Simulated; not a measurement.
## GeH2 (model cell, started as rutile), mode at q = (0, 0, -0.5) of 828.5i cm⁻¹, pattern of space group no. 96: energy from the parent against largest atomic shift, fitted and tested on a withheld row

System: GeH2 (model cell, started as rutile), mode at q = (0, 0, -0.5) of 828.5i cm⁻¹, pattern of space group no. 96, 4 Ge and 8 H in the cell. Cell as run: a = 4.316, b = 4.316, c = 6.500 Å, angles 90.0, 90.0, 90.0°, 12 atoms. From the study “GeH2 (model cell, started as rutile): following an unstable mode”.

Method: DFT PBEsol, scalar-relativistic, plane waves, PAW. Settings shared by all rows: cutoff 420 eV, Methfessel-Paxton occupations, smearing width 0.15 eV. Each path keeps the symmetry of its pattern, so a lower phase may lie along a pattern not tried. The q mesh stands for a supercell only 6.5 Å across, so branches between the solved wavevectors are rough. The volume moved by more than a tenth on the k mesh of the start, so the energy gain is rough. The starting cell was built on a prototype and not taken from a measurement, so the phase need not exist.

Results; the value marked ? is withheld:

```tsv
largest atomic shift (Å)	energy from the parent (meV/atom)
0	0.00
0.04	-1.41
0.08	-5.70
0.14	-16.21
0.22	-34.28
0.32	-53.72
0.45	-55.48
0.6	?
```

Q: What energy from the parent should the row at largest atomic shift = 0.6 Å hold? Fit a suitable law to the other rows.

**Law.** Measured from the parent, where it is zero, the energy is expanded in even powers of the amplitude, as for a mode whose two signs are alike. In symbols, E = c2 u² + c4 u⁴ + c6 u⁶, with energy from the parent in meV/atom.

**Fit.** Least squares on 6 rows gives c2 = -906.049, c4 = 4346.55 and c6 = -6050.57.

```tsv
largest atomic shift (Å)	computed	fit	computed − fit
0.04	-1.41	-1.439	0.029
0.08	-5.70	-5.622	-0.078
0.14	-16.21	-16.134	-0.076
0.22	-34.28	-34.357	0.077
0.32	-53.72	-53.699	-0.021
0.45	-55.48	-55.482	0.002
```

The quadratic term is negative, so the parent is unstable along this mode; the fit's minimum lies at u = 0.392 Å, 58.5 meV/atom down.

**Prediction.** At largest atomic shift = 0.6 Å the law predicts -45.160 meV/atom. The computed value is 13.52 meV/atom, 58.680 above the prediction (129.9 % of it). The row lies beyond the fitted rows, so this is an extrapolation. The miss is 1000 times the rms residual of the fit, 0.056.

So the prediction fails: the law follows the fitted rows but not this one.

Wall times in the study that this comes from, which may hold more runs than are used here (PBEsol, GeH2, cutoff 420 eV), all on 8 threads of Arm Neoverse V2, shared host:

| run | atoms | charge | k-mesh | q-mesh | runs | wall time |
| --- | --- | --- | --- | --- | --- | --- |
| SCF | 6 | 0 | 4×4×6 | – | 1 | 0.73 s |
| cell relaxation | 6 | 0 | 4×4×6 | – | 1 | 5.7 s |
| cell relaxation | 6 | 0 | 8×8×10 | – | 2 | 4.3 to 6.3 s each |
| SCF | 6 | 0 | 8×8×10 | – | 1 | 1.9 s |
| DFPT phonons | 6 | 0 | 8×8×10 | 2×2×2 | 1 | 88 s |
| SCF | 12 | 0 | 8×8×6 | – | 25 | 2.2 to 15 s each |
| cell relaxation | 12 | 0 | 8×8×6 | – | 3 | 26 to 52 s each |
| cell relaxation | 12 | -1 | 8×8×6 | – | 1 | 56 s |

[Logs are printed without paths, hosts, clocks, repeated set-up lines and the standing remarks that a program may print on its own settings, such as how far it seeks lower states.]

[Hosts, paths, dates, database ids (printed as entryN), source tags and the programs' standing remarks are cut or masked in the printed files.]
